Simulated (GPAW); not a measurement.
## C2 in line between two Li chains: current against bias, fitted and tested on a withheld row

System: C2 in line between two Li chains, 12 Li and 2 C in the cell. Cell as run: a = 9.000, b = 9.000, c = 37.637 Å, angles 90.0, 90.0, 90.0°, 14 atoms. From the study “Geometry or basis: what sets the conductance of C2 in line between two Li chains”.

Method: GPAW LCAO, PAW setups; relaxation of the junction within the symmetry of its start, lead ends held; GPAW LCAO, PAW setups; Landauer transmission from Green's functions with principal layers (ASE), zero bias (GPAW 26.7.0). Settings shared by all rows: DZP basis, PBE, grid spacing 0.2 Å, smearing width 0.1 eV, energies (-2, 2, 0.025) eV, broadening 0.0001 eV, 1×1×2 SCF mesh, 13 k-points along the leads, period 8.85 Å, temperature 300 K. The leads kept an estimated spacing and the cell its length, so the junction may be under some tension or compression. The geometry comes from the orbital basis, which tends to overbind, and kept the symmetry of the start, so a structure of lower symmetry may lie lower. The currents use the zero-bias T(E) throughout, which holds only while the bias is small against the distance to the nearest feature.

Current through one cell, from the zero-bias transmission. not self-consistent under bias; the bias window is split evenly.

Results; the value marked ? is withheld:

| bias (V) | current (μA) |
| --- | --- |
| 0.1 | 0.0613 |
| 0.2 | 0.1226 |
| 0.5 | 0.3030 |
| 1 | 0.5755 |
| 1.5 | ? |
| 2 | 0.9860 |

**Question.** What current should the row at bias = 1.5 V hold? Fit a suitable law to the other rows.

**Law.** With a transmission fixed at zero bias and a window split evenly, the current is odd in the bias: the first term is the conductance and the next ones follow the change of the transmission across the window. In symbols, I = c1 V + c3 V³ + c5 V⁵, with current in μA.

**Fit.** Least squares on 5 rows gives c1 = 0.616319, c3 = -0.044102 and c5 = 0.0033179.

| bias (V) | computed | fit | computed − fit |
| --- | --- | --- | --- |
| 0.1 | 0.0613 | 0.06159 | -0.00029 |
| 0.2 | 0.1226 | 0.12291 | -0.00031 |
| 0.5 | 0.3030 | 0.30275 | 0.00025 |
| 1 | 0.5755 | 0.57553 | -0.00003 |
| 2 | 0.9860 | 0.98599 | 0.00001 |

In this fit the linear term is a conductance of 0.00795 G₀ (G₀ = 77.48 μS).

**Prediction.** At bias = 1.5 V the law predicts 0.80083 μA. The computed value is 0.8292 μA, 0.02837 above the prediction (3.5 % of it). The row lies between fitted rows, so this is an interpolation. The miss is 130 times the rms residual of the fit, 0.00022.

So the prediction fails: the law follows the fitted rows but not this one.

Measured cost: 37 s on 1 thread of Arm Neoverse V2, shared host (GPAW, transmission, PBE, LCAO, Li6C, 14 atoms, k-mesh 1×1×2, basis dzp, transverse mesh 1×1).

[Hosts, paths, dates, database ids (printed as entryN), source tags and the programs' standing remarks are cut or masked in the printed files.]
